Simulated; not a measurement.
# Se on Mo(110): change of the work function, part 4 of 5

How does Se on the longbridge site change the work function of Mo(110) as the layer fills?

Plane-wave DFT, PBE, built-in PAW (the session's first sound run).

So far, work function, upper face (eV): step 2 (the clean slab) 4.60; step 3 (37 atoms, coverage 0.111 ML, cell 3x3) 4.63; step 4 (17 atoms, coverage 0.25 ML, cell 2x2) 4.64; step 5 (18 atoms, coverage 0.5 ML, cell 2x2) 4.45.

## (6) Adsorbate added, k-mesh 12×12×1, coverage 1 ML

System of this step: Se/Mo(110). The cell holds 5 atoms: 4 Mo and 1 Se. Its edges and angles: a = 2.728 Å, b = 2.728 Å, c = 27.031 Å, α = 90.0°, β = 90.0°, γ = 70.5°. Vacuum lies along c.

Another coverage, to see how the dipoles act on each other as their distance changes.

File input.yaml:

```yaml
crystal:
  lattice:
    - [2.2273863607, -1.575, 0.0]
    - [2.2273863607, 1.575, 0.0]
    - [0.0, 0.0, 27.0307508342]
  atoms:
    - { symbol: Mo, position: [0.0, 0.0, 0.3329541253] }
    - { symbol: Mo, position: [0.5, 0.5, 0.4153560672] }
    - { symbol: Mo, position: [0.0, 0.0, 0.4985805316] }
    - { symbol: Mo, position: [0.5, 0.5, 0.5779772061] }
    - { symbol: Se, position: [0.0, 0.0, 0.6670458747] }
kpoints:
  mp_grid: { grid: [12, 12, 1] }
hamiltonian:
  xc: pbe
scf:
  occupations: { method: fermi_dirac, width: 0.1 }
  convergence: { dr2_threshold: 1.0e-08 }
efield:
  axis: 3
  dipole_correction: true
  ramp_position: 0.97
  ramp_width: 0.06
relax:
  f_tol: 0.02
  max_steps: 60
  constraints: [{ sites: [0, 1] }]
output:
  bader: true
  write_potential: true
  write_density: true
  volumetric_format: npy
```

Command:

```
$ dft run input.yaml --threads 4 --pin off --max-ram 12288MiB --backend cpu --events-out ev --progress --plain --runs-dir out
```

Numbers of over 12 decimals in the logs are rounded to 6 here.

Output:

```text
[...]
Crystal: 5 atoms, lattice volume = 189.655 Å³
Basis set: ecut = 420 eV, 3765 PW (Γ), exchange–correlation on 40×40×384 points (8 copies of the dense FFT grid, shifted against one another)
Bands: 44, of which v1, the nominal top of the filled ones, is band 36 counted from 1 (35 counted from 0)
Symmetry: 4 space group operations
[...]
- { symbol: Mo, position: [0.0, 0.0, 0.498223] }
    - { symbol: Mo, position: [0.5, 0.5, 0.579982] }
    - { symbol: Se, position: [0.0, 0.0, 0.660492] }
--- Bader charges: 5 sites ---
  site symbol  charge [e]  shift [e]
     0     Mo     -0.0610     0.0000
     1     Mo      0.0642     0.0000
     2     Mo      0.0342     0.0000
     3     Mo      0.2637     0.0002
     4     Se     -0.3012     0.0002
  estimated error of the sums over rays = 4.8e-4 e
[key lines of the parts left out:]
SCF converged after 7 iterations
Free energy (F): -25291.359598 eV
Fermi energy:    5.905145 eV
Dipole field:    D = 0.026524 V/Å  (p = 0.027800 e·Å, saw-weighted, corrected)
Work function:   Φ+ = 3.9012 eV   Φ− = 4.6182 eV
```

Elapsed: 39 s, on 4 threads of Arm Neoverse V2, shared host; peak memory 0.64 GiB; 2.5 min of CPU time.

The steps of the relaxation:

```tsv
step	energy less that of the first step (eV)	largest force component (eV/Å)
1	0.0000	0.7879
2	-0.0602	0.3455
3	-0.0706	0.2017
4	-0.0735	0.0084
```

Forces are held to the 4 operations that the run works with; a distortion that breaks them can't arise in this run.

The atoms that moved most (Å):

```tsv
atom	dx	dy	dz	length
Se5	0.000	0.000	-0.177	0.177
Mo4	0.000	0.000	0.054	0.054
Mo3	0.000	0.000	-0.010	0.010
```

Running mean over 2.227 Å of the planar mean; the ramp of the sawtooth is left out. Electron's electrostatic potential energy less the Fermi level against z:

```tsv
z (Å)	electron's electrostatic potential energy less the Fermi level (eV)
3.5	4.62
4.0	4.62
4.5	4.61
5.0	4.61
5.5	4.58
6.0	4.48
6.5	4.17
7.0	3.14
7.5	-0.167
8.0	-6.01
8.5	-10.8
9.0	-12.4
9.5	-12.6
10.0	-12.7
10.5	-12.8
11.0	-12.8
11.5	-12.9
12.0	-12.8
12.5	-12.7
13.0	-12.8
13.5	-12.9
14.0	-13.0
14.5	-13.1
15.0	-13.1
15.5	-13.2
16.0	-13.2
16.5	-11.9
17.0	-8.79
17.5	-6.68
18.0	-5.65
18.5	-3.69
19.0	-0.895
19.5	1.81
20.0	3.42
20.5	3.79
21.0	3.88
21.5	3.90
22.0	3.90
22.5	3.90
23.0	3.90
23.5	3.90
```

The relaxation took 4 steps and lowered the energy by 0.074 eV; the largest force on the free atoms ends at 0.0084 eV/Å.

The covered face has 3.90 eV, -0.70 eV against the clean one; the bare back face has moved by -0.08 eV, a measure of how thin the slab is.

## (7) Work function against coverage

This step: plane-wave DFT, PBE, built-in PAW; work function against coverage.

The runs are now put side by side.

Numbers from this step:

| Quantity | Value |
| --- | --- |
| work function of the clean face | 4.598 eV |
| largest change of the work function | -0.6969 eV |

Work function of the covered face against coverage:

```tsv
coverage (adsorbates/nm²)	work function of the covered face (eV)
0.00	4.60
1.58	4.63
3.56	4.64
7.13	4.45
14.25	3.90
```

The dipole per adsorbate comes from the change of the cell's dipole. Coverage, by row:

```tsv
coverage (1/nm²)	coverage (ML)	work function (eV)	change (eV)	dipole per adsorbate, positive end outwards (debye)	mean height of the added atoms over the highest substrate atom (Å)
1.583	0.1111	4.629	0.03128	-0.078	1.844
3.563	0.25	4.638	0.04012	-0.059	1.851
7.126	0.5	4.453	-0.1453	0.027	1.821
14.25	1	3.901	-0.6969	0.115	2.176
```

## (8) The 0.25 ML cell at another level of theory, cutoff 420 eV, functional RPBE

This step: plane-wave DFT, RPBE, built-in PAW.

System of this step: Se/Mo(110). The cell holds 17 atoms: 16 Mo and 1 Se. Cell: a = 5.456 Å, b = 5.456 Å, c = 27.031 Å, α = 90.0°, β = 90.0°, γ = 70.5°. Vacuum lies along c.

The geometry is kept and the functional is RPBE.

File input.yaml:

```yaml
crystal:
  lattice:
    - [4.4547727214, -3.15, 0.0]
    - [4.4547727214, 3.15, 0.0]
    - [0.0, 0.0, 27.0307508342]
  atoms:
    - { symbol: Mo, position: [0.0, 0.0, 0.3329541253] }
    - { symbol: Mo, position: [0.25, 0.25, 0.4153560672] }
    - { symbol: Mo, position: [0.0, 0.0, 0.4982931101] }
    - { symbol: Mo, position: [0.2511689672, 0.2511689672, 0.5800213368] }
    - { symbol: Mo, position: [0.0, 0.5, 0.3329541253] }
    - { symbol: Mo, position: [0.25, 0.75, 0.4153560672] }
    - { symbol: Mo, position: [0.0, 0.5, 0.499581787] }
    - { symbol: Mo, position: [0.262596098, 0.737403902, 0.5782222746] }
    - { symbol: Mo, position: [0.5, 0.0, 0.3329541253] }
    - { symbol: Mo, position: [0.75, 0.25, 0.4153560672] }
    - { symbol: Mo, position: [0.5, 0.0, 0.499581787] }
    - { symbol: Mo, position: [0.737403902, 0.262596098, 0.5782222746] }
    - { symbol: Mo, position: [0.5, 0.5, 0.3329541253] }
    - { symbol: Mo, position: [0.75, 0.75, 0.4153560672] }
    - { symbol: Mo, position: [0.5, 0.5, 0.496073438] }
    - { symbol: Mo, position: [0.7488310328, 0.7488310328, 0.5800213368] }
    - { symbol: Se, position: [0.0, 0.0, 0.6484941884] }
kpoints:
  mp_grid: { grid: [6, 6, 1] }
hamiltonian:
  xc: rpbe
scf:
  occupations: { method: fermi_dirac, width: 0.1 }
  convergence: { dr2_threshold: 1.0e-08 }
efield:
  axis: 3
  dipole_correction: true
  ramp_position: 0.97
  ramp_width: 0.06
output:
  write_potential: true
  write_density: true
  volumetric_format: npy
```

Output:

```text
[...]
Crystal: 17 atoms, lattice volume = 758.620 Å³
Basis set: ecut = 420 eV, 14823 PW (Γ)
Bands: 144, of which v1, the nominal top of the filled ones, is band 120 counted from 1 (119 counted from 0)
Symmetry: 4 space group operations
[...]
k-points: 13 of 36
[...]
SCF iter   1: F=—  HF=-84877.478975 eV  |F-HF|=—  |Δ(HF+E_count)|=         —  Δρ=4.18e-3  dr2=9.00e-1  ethr=1.77e-3  p=0.073 e·Å  D=1.74e-2 V/Å  ΔV_dip=-0.47 eV  dr2_dipole=3.74e-1  V_vac-E_F(+/−)=4.29/4.76 eV  ⟨swp⟩=8.8  Hψ=9068  notcnv=0
[...]
SCF iter  10: F=-84877.455881 eV  HF=-84877.455881 eV  |F-HF|=1.06e-9  |Δ(HF+E_count)|=   1.89e-8  Δρ=5.73e-7  dr2=4.90e-9  ethr=4.17e-12  p=-0.004 e·Å  D=-1.07e-3 V/Å  ΔV_dip=0.03 eV  dr2_dipole=3.39e-10  V_vac-E_F(+/−)=4.53/4.51 eV  ⟨swp⟩=6.5  Hψ=4971  notcnv=0
SCF 1 converged in 10 iterations: F = -84877.455881 eV  dr2 = 4.90e-9
[...]
SCF converged after 10 iterations
Free energy (F): -84877.455881 eV
[...]
Internal energy: -84877.022473 eV  (E = F + TS)
E sigma→0 (E₀):  -84877.239177 eV
Entropy (-TS):   -0.433409 eV (-25.495 meV/atom)
Fermi energy:    4.453452 eV
Dipole field:    D = -0.001055 V/Å  (p = -0.004422 e·Å, saw-weighted, corrected)
Work function:   Φ+ = 4.5338 eV   Φ− = 4.5053 eV
[...]
--- Band table (eV; the first three rows and the last of 13) ---
  k-point 0: bands = [... 116 lower, 4.8502, 5.1297, 5.2206, 5.3321, 5.3582, 5.5559, 5.6102, 5.6503, ... 20 higher]
  k-point 1: bands = [... 116 lower, 4.7128, 4.8752, 4.9530, 5.0731, 5.2112, 5.2909, 5.3675, 5.4011, ... 20 higher]
  k-point 2: bands = [... 116 lower, 3.9760, 4.0953, 4.1686, 4.4971, 4.6839, 4.8769, 5.0237, 5.1239, ... 20 higher]
  k-point 12: bands = [... 116 lower, 3.6586, 3.6921, 3.7364, 3.7428, 3.7737, 3.8106, 3.9016, 4.2582, ... 20 higher]
```

It took 63 s on 4 threads; peak memory 3 GiB; 4.1 min of CPU time.

Numbers from this step:

| Property | Result |
| --- | --- |
| energy at zero smearing | -84877.2392 eV |
| work function, upper face | 4.534 eV |
| work function, lower face | 4.505 eV |
| dipole along the normal | -0.004422 e·Å |
| step between the vacuum levels | 0.02851 eV |

The work function comes to 4.53 eV, -0.10 eV from the first level.

## (9) The 0.25 ML cell at another level of theory, cutoff 420 eV, functional revpbe

This step: plane-wave DFT, revPBE, built-in PAW.

The geometry is kept and the functional is revPBE.

Changes to input.yaml since step 8:

```diff
@@ -26,3 +26,3 @@
 hamiltonian:
-  xc: rpbe
+  xc: revpbe
 scf:
```

Output:

```text
[...]
Crystal: 17 atoms, lattice volume = 758.620 Å³
Basis set: ecut = 420 eV, 14823 PW (Γ)
Bands: 144, of which v1, the nominal top of the filled ones, is band 120 counted from 1 (119 counted from 0)
Symmetry: 4 space group operations
[...]
k-points: 13 of 36
[...]
SCF iter   1: F=—  HF=-84843.306465 eV  |F-HF|=—  |Δ(HF+E_count)|=         —  Δρ=4.14e-3  dr2=8.98e-1  ethr=1.77e-3  p=0.073 e·Å  D=1.74e-2 V/Å  ΔV_dip=-0.47 eV  dr2_dipole=3.67e-1  V_vac-E_F(+/−)=4.31/4.78 eV  ⟨swp⟩=8.8  Hψ=9058  notcnv=0
[...]
SCF iter  10: F=-84843.283495 eV  HF=-84843.283495 eV  |F-HF|=3.10e-9  |Δ(HF+E_count)|=   2.66e-8  Δρ=5.47e-7  dr2=3.96e-9  ethr=4.17e-12  p=-0.002 e·Å  D=-4.74e-4 V/Å  ΔV_dip=0.01 eV  dr2_dipole=1.10e-10  V_vac-E_F(+/−)=4.54/4.53 eV  ⟨swp⟩=6.5  Hψ=4793  notcnv=0
SCF 1 converged in 10 iterations: F = -84843.283495 eV  dr2 = 3.96e-9
[...]
SCF converged after 10 iterations
Free energy (F): -84843.283495 eV
[...]
Internal energy: -84842.850083 eV  (E = F + TS)
E sigma→0 (E₀):  -84843.066789 eV
Entropy (-TS):   -0.433412 eV (-25.495 meV/atom)
Fermi energy:    4.435898 eV
Dipole field:    D = -0.000467 V/Å  (p = -0.001959 e·Å, saw-weighted, corrected)
Work function:   Φ+ = 4.5387 eV   Φ− = 4.5260 eV
[...]
--- Band table (eV; the first three rows and the last of 13) ---
  k-point 0: bands = [... 116 lower, 4.8345, 5.1112, 5.2043, 5.3136, 5.3406, 5.5377, 5.5916, 5.6336, ... 20 higher]
  k-point 1: bands = [... 116 lower, 4.6959, 4.8588, 4.9349, 5.0565, 5.1939, 5.2735, 5.3497, 5.3834, ... 20 higher]
  k-point 2: bands = [... 116 lower, 3.9591, 4.0778, 4.1508, 4.4783, 4.6663, 4.8593, 5.0063, 5.1071, ... 20 higher]
  k-point 12: bands = [... 116 lower, 3.6427, 3.6756, 3.7186, 3.7244, 3.7572, 3.7934, 3.8839, 4.2417, ... 20 higher]
```

Run time: 62 s. Hardware: 4 threads; peak memory 3 GiB; 4 min of CPU time.

This step gave:

* energy at zero smearing: -84843.0668 eV
* work function, upper face: 4.539 eV
* dipole along the normal: -0.001959 e·Å

The work function comes to 4.54 eV, -0.10 eV from the first level.

## (10) The 0.25 ML cell at another level of theory, cutoff 500 eV, functional r2SCAN

This step: plane-wave DFT, r2SCAN, built-in PAW.

The geometry is kept and the functional is r2SCAN; other changes against the main runs: cutoff 420 → 500.

Changes to input.yaml since step 9:

```diff
@@ -26,3 +26,3 @@
 hamiltonian:
-  xc: revpbe
+  xc: r2scan
 scf:
```

Output:

```text
[...]
Crystal: 17 atoms, lattice volume = 758.620 Å³
Basis set: ecut = 500 eV, 19133 PW (Γ), exchange–correlation on 160×160×800 points (64 copies of the dense FFT grid, shifted against one another)
Bands: 144, of which v1, the nominal top of the filled ones, is band 120 counted from 1 (119 counted from 0)
Symmetry: 4 space group operations
[...]
k-point 0: bands = [... 116 lower, 4.7151, 5.0434, 5.0823, 5.1924, 5.2306, 5.4954, 5.5127, 5.5447, ... 20 higher]
  k-point 1: bands = [... 116 lower, 4.5255, 4.6864, 4.8117, 4.8882, 5.0546, 5.1632, 5.2619, 5.3291, ... 20 higher]
  k-point 2: bands = [... 116 lower, 3.7355, 3.8482, 3.9716, 4.3479, 4.5288, 4.7334, 4.8784, 4.9841, ... 20 higher]
  k-point 12: bands = [... 116 lower, 3.4108, 3.4510, 3.5070, 3.5154, 3.5361, 3.6360, 3.7109, 4.0527, ... 20 higher]
[key lines of the parts left out:]
SCF converged after 11 iterations
Free energy (F): -84952.452185 eV
Fermi energy:    4.286676 eV
Dipole field:    D = -0.000932 V/Å  (p = -0.003907 e·Å, saw-weighted, corrected)
Work function:   Φ+ = 4.7331 eV   Φ− = 4.7080 eV
```

It took 2.1 min on 4 threads; peak memory 4.6 GiB; 8.2 min of CPU time.

The work function comes to 4.73 eV, +0.09 eV from the first level.

## (11) Side by side

Times are for 4 threads of Arm Neoverse V2, shared host. The runs compared:

```tsv
no.	functional	work function, upper face (eV)	dipole along the normal (e·Å)	time	memory (GiB)
1	rpbe	4.534	-0.004422	63 s	3.0
2	revpbe	4.539	-0.001959	62 s	3.0
3	r2scan	4.733	-0.003907	2.1 min	4.6
```

## (12) The same run with other settings

This step: plane-wave DFT, PBE, built-in PAW.

System of this step: Se/Mo(110). The cell holds 5 atoms: 4 Mo and 1 Se. Its edges and angles: a = 2.728 Å, b = 2.728 Å, c = 27.031 Å, α = 90.0°, β = 90.0°, γ = 70.5°. Vacuum lies along c.

A run with a changed input: it repeats the earlier run at 1 ML with scf.occupations.method from fermi_dirac to cold and scf.occupations.width from 0.1 to 0.05.

File input.yaml:

```yaml
crystal:
  lattice:
    - [2.2273863607, -1.575, 0.0]
    - [2.2273863607, 1.575, 0.0]
    - [0.0, 0.0, 27.0307508342]
  atoms:
    - { symbol: Mo, position: [0.0, 0.0, 0.3329541253] }
    - { symbol: Mo, position: [0.5, 0.5, 0.4153560672] }
    - { symbol: Mo, position: [0.0, 0.0, 0.4985805316] }
    - { symbol: Mo, position: [0.5, 0.5, 0.5779772061] }
    - { symbol: Se, position: [0.0, 0.0, 0.6670458747] }
kpoints:
  mp_grid: { grid: [12, 12, 1] }
hamiltonian:
  xc: pbe
scf:
  occupations: { method: cold, width: 0.05 }
  convergence: { dr2_threshold: 1.0e-08 }
efield:
  axis: 3
  dipole_correction: true
  ramp_position: 0.97
  ramp_width: 0.06
relax:
  f_tol: 0.02
  max_steps: 60
  constraints: [{ sites: [0, 1] }]
output:
  bader: true
  write_potential: true
  write_density: true
  volumetric_format: npy
```

Output:

```text
[...]
Crystal: 5 atoms, lattice volume = 189.655 Å³
Basis set: ecut = 420 eV, 3765 PW (Γ), exchange–correlation on 40×40×384 points (8 copies of the dense FFT grid, shifted against one another)
Bands: 44, of which v1, the nominal top of the filled ones, is band 36 counted from 1 (35 counted from 0)
Symmetry: 4 space group operations
[...]
k-points: 43 of 144
[...]
SCF iter   1: F=—  HF=-25291.232942 eV  |F-HF|=—  |Δ(HF+E_count)|=         —  Δρ=4.03e-3  dr2=2.54e-1  ethr=1.77e-3  p=0.026 e·Å  D=2.50e-2 V/Å  ΔV_dip=-0.68 eV  dr2_dipole=7.00e-3  V_vac-E_F(+/−)=4.07/4.75 eV  ⟨swp⟩=9.1  Hψ=8871  notcnv=0
[...]
SCF iter   9: F=-25291.224100 eV  HF=-25291.224100 eV  |F-HF|=1.13e-8  |Δ(HF+E_count)|=   3.24e-8  S|Δr|=    0.00e0  Δρ=9.23e-7  dr2=1.41e-9  ethr=1.39e-11  p=0.018 e·Å  D=1.73e-2 V/Å  ΔV_dip=-0.47 eV  dr2_dipole=8.18e-11  V_vac-E_F(+/−)=4.10/4.57 eV  ⟨swp⟩=10.3  Hψ=13194  notcnv=0
SCF 1 converged in 9 iterations: F = -25291.224100 eV  dr2 = 1.41e-9
[...]
relax step   1: F+E_penalty+E_count = -25291.22410034 eV  Δ(F+E_penalty+E_count) = +0.000e0 eV  max|allowed force component| = 7.456e-1 eV/Å  Δτ_max = 0.0000 Å  (9 SCF iters, accepted)
[...]
SCF iter  10: F=-25291.274214 eV  HF=-25291.274214 eV  |F-HF|=1.27e-8  |Δ(HF+E_count)|=   5.62e-8  S|Δr|=    0.00e0  Δρ=1.19e-6  dr2=2.50e-9  ethr=1.39e-11  p=0.030 e·Å  D=2.88e-2 V/Å  ΔV_dip=-0.78 eV  dr2_dipole=2.09e-13  V_vac-E_F(+/−)=3.80/4.58 eV  ⟨swp⟩=8.6  Hψ=13792  notcnv=0
SCF 2 converged in 10 iterations: F = -25291.274214 eV  dr2 = 2.50e-9
relax step   2: F+E_penalty+E_count = -25291.27421400 eV  Δ(F+E_penalty+E_count) = -5.011e-2 eV  max|allowed force component| = 2.521e-1 eV/Å  Δτ_max = 0.1967 Å  (10 SCF iters, accepted)
SCF iter   1: F=—  HF=-25291.292439 eV  |F-HF|=—  |Δ(HF+E_count)|=         —  Δρ=5.89e-3  dr2=2.59e-1  ethr=5.42e-4  p=0.030 e·Å  D=2.88e-2 V/Å  ΔV_dip=-0.78 eV  dr2_dipole=4.39e-2  V_vac-E_F(+/−)=3.81/4.59 eV  ⟨swp⟩=4.3  Hψ=4120  notcnv=0  defer=86
[...]
SCF iter  10: F=-25291.281054 eV  HF=-25291.281054 eV  |F-HF|=2.32e-9  |Δ(HF+E_count)|=   8.62e-9  S|Δr|=    0.00e0  Δρ=6.34e-7  dr2=4.87e-9  ethr=1.39e-11  p=0.028 e·Å  D=2.65e-2 V/Å  ΔV_dip=-0.72 eV  dr2_dipole=7.64e-10  V_vac-E_F(+/−)=3.88/4.60 eV  ⟨swp⟩=9.3  Hψ=11985  notcnv=0
SCF 3 converged in 10 iterations: F = -25291.281054 eV  dr2 = 4.87e-9
relax step   3: F+E_penalty+E_count = -25291.28105410 eV  Δ(F+E_penalty+E_count) = -6.840e-3 eV  max|allowed force component| = 2.489e-1 eV/Å  Δτ_max = 0.0698 Å  (10 SCF iters, accepted)
SCF iter   1: F=—  HF=-25291.289043 eV  |F-HF|=—  |Δ(HF+E_count)|=         —  Δρ=2.80e-3  dr2=8.15e-2  ethr=1.36e-3  p=0.028 e·Å  D=2.66e-2 V/Å  ΔV_dip=-0.72 eV  dr2_dipole=2.17e-2  V_vac-E_F(+/−)=3.88/4.60 eV  ⟨swp⟩=2.4  Hψ=3484  notcnv=0  defer=77
[...]
SCF iter   9: F=-25291.285962 eV  HF=-25291.285962 eV  |F-HF|=6.08e-10  |Δ(HF+E_count)|=   8.48e-9  S|Δr|=    0.00e0  Δρ=8.15e-7  dr2=5.28e-9  ethr=1.39e-11  p=0.026 e·Å  D=2.44e-2 V/Å  ΔV_dip=-0.66 eV  dr2_dipole=1.58e-9  V_vac-E_F(+/−)=3.91/4.57 eV  ⟨swp⟩=9.9  Hψ=12583  notcnv=0
SCF 4 converged in 9 iterations: F = -25291.285962 eV  dr2 = 5.28e-9
relax step   4: F+E_penalty+E_count = -25291.28596152 eV  Δ(F+E_penalty+E_count) = -4.907e-3 eV  max|allowed force component| = 1.684e-2 eV/Å  Δτ_max = 0.0447 Å  (9 SCF iters, accepted)
[...]
SCF converged after 9 iterations
Stability not checked: this state was not tested for a lower state beside it, because cold or Methfessel-Paxton smearing, or corrected tetrahedra, fill the levels in a way that the test cannot read (fill_not_monotonic; see scf.lower_state_search)
Free energy (F): -25291.285962 eV
[...]
Internal energy: -25291.284216 eV  (E = F + TS)
E sigma→0 (E₀):  -25291.285380 eV
Entropy (-TS):   -0.001746 eV (-0.349 meV/atom)
Fermi energy:    5.925510 eV
Step filling:    the computed levels leave a gap of 0.0002 eV = 0.0 smearing widths at the electron count; against every level under it full and every level over it empty, smearing changes F+E_penalty+E_count by -1.120 meV and its σ→0 estimate by -0.538 meV
Dipole field:    D = 0.024317 V/Å  (p = 0.025487 e·Å, saw-weighted, corrected)
Work function:   Φ+ = 3.9138 eV   Φ− = 4.5711 eV
[...]
--- Forces (eV/Å), atoms counted from 1 ---
  atom   1  Mo     0.00000000     0.00000000     0.64717821
  atom   2  Mo     0.00000000     0.00000000    -0.66683481
  atom   3  Mo     0.00000000     0.00000000     0.01683777
  atom   4  Mo     0.00000000     0.00000000    -0.00945648
  atom   5  Se     0.00000000     0.00000000     0.01223838
  max |Σ_I F_I| component: 3.69e-5 eV/Å
--- Band table (eV; the first three rows and the last of 43) ---
  k-point 0: bands = [... 32 lower, 4.4725, 4.8061, 5.1384, 5.8440, 6.6247, 6.8246, 7.1778, 7.2777, ... 4 higher]
  k-point 1: bands = [... 32 lower, 4.4371, 4.7508, 4.9338, 5.9089, 6.1892, 6.7182, 6.9527, 7.1626, ... 4 higher]
  k-point 2: bands = [... 32 lower, 4.0987, 4.3255, 5.0646, 5.4597, 5.9832, 6.6212, 6.7736, 6.9212, ... 4 higher]
  k-point 42: bands = [... 32 lower, 4.6675, 4.7654, 6.1690, 6.2695, 6.7417, 6.9186, 7.3850, 8.3238, ... 4 higher]
--- Relaxed structure (4 steps of the walk, 4 accepted, 0 SCFs on fresh bases) ---
  F+E_penalty+E_count = -25291.28596152 eV   max|allowed force component| = 1.684e-2 eV/Å
  atoms:
    - { symbol: Mo, position: [0.0, 0.0, 0.3329541253] }
    - { symbol: Mo, position: [0.5, 0.5, 0.4153560672] }
    - { symbol: Mo, position: [0.0, 0.0, 0.498228] }
    - { symbol: Mo, position: [0.5, 0.5, 0.579953] }
    - { symbol: Se, position: [0.0, 0.0, 0.660692] }
--- Bader charges: 5 sites ---
  site symbol  charge [e]  shift [e]
     0     Mo     -0.0599     0.0000
     1     Mo      0.0635     0.0000
     2     Mo      0.0319     0.0000
     3     Mo      0.2629     0.0002
     4     Se     -0.2984     0.0002
  estimated error of the sums over rays = 4.9e-4 e
```

The job ended after 40 s (4 threads; peak memory 0.64 GiB; 2.6 min of CPU time).

The steps of the relaxation:

```tsv
step	energy less that of the first step (eV)	largest force component (eV/Å)
1	0.0000	0.7456
2	-0.0501	0.2521
3	-0.0570	0.2489
4	-0.0619	0.0168
```

Forces are held to the 4 operations that the run works with; a distortion that breaks them can't arise in this run.

The atoms that moved most (Å):

```tsv
atom	dx	dy	dz	length
Se5	0.000	0.000	-0.172	0.172
Mo4	0.000	0.000	0.053	0.053
Mo3	0.000	0.000	-0.010	0.010
```

Final coordinates:

```xyz
5
Lattice="2.2274 -1.5750 0.0000 2.2274 1.5750 0.0000 0.0000 0.0000 27.0308" Properties=species:S:1:pos:R:3
Mo    0.0000    0.0000    9.0000
Mo    2.2274    0.0000   11.2274
Mo    0.0000    0.0000   13.4675
Mo    2.2274    0.0000   15.6766
Se    0.0000    0.0000   17.8590
```

Numbers from this step:

- energy at zero smearing: -25291.2854 eV
- work function, upper face: 3.914 eV
- work function, lower face: 4.571 eV
- dipole along the normal: 0.02549 e·Å
- step between the vacuum levels: -0.6573 eV

```tsv
quantity	this run	earlier run	difference
work function, upper face (eV)	3.914	3.901	0.013
work function, lower face (eV)	4.571	4.618	-0.047
dipole along the normal (e·Å)	0.02549	0.02780	-0.0023
```

What moves beyond 0.01 in its unit (for the dipole 0.5 % and 5e-5 e·Å): dipole along the normal (-0.00231 e·Å), work function, lower face (-0.047 eV) and work function, upper face (+0.0126 eV).

[end of part 4 of 5]

[Logs are printed without paths, hosts, clocks, repeated set-up lines and the standing remarks that a program may print on its own settings, such as how far it seeks lower states.]

[Hosts, paths, dates, database ids (printed as entryN), source tags and the programs' standing remarks are cut or masked in the printed files.]

[Maps of the electrostatic potential energy from the program leave out the sawtooth potential of an applied field or a dipole correction, so their vacuum need not be flat; planar profiles and work functions include it.]
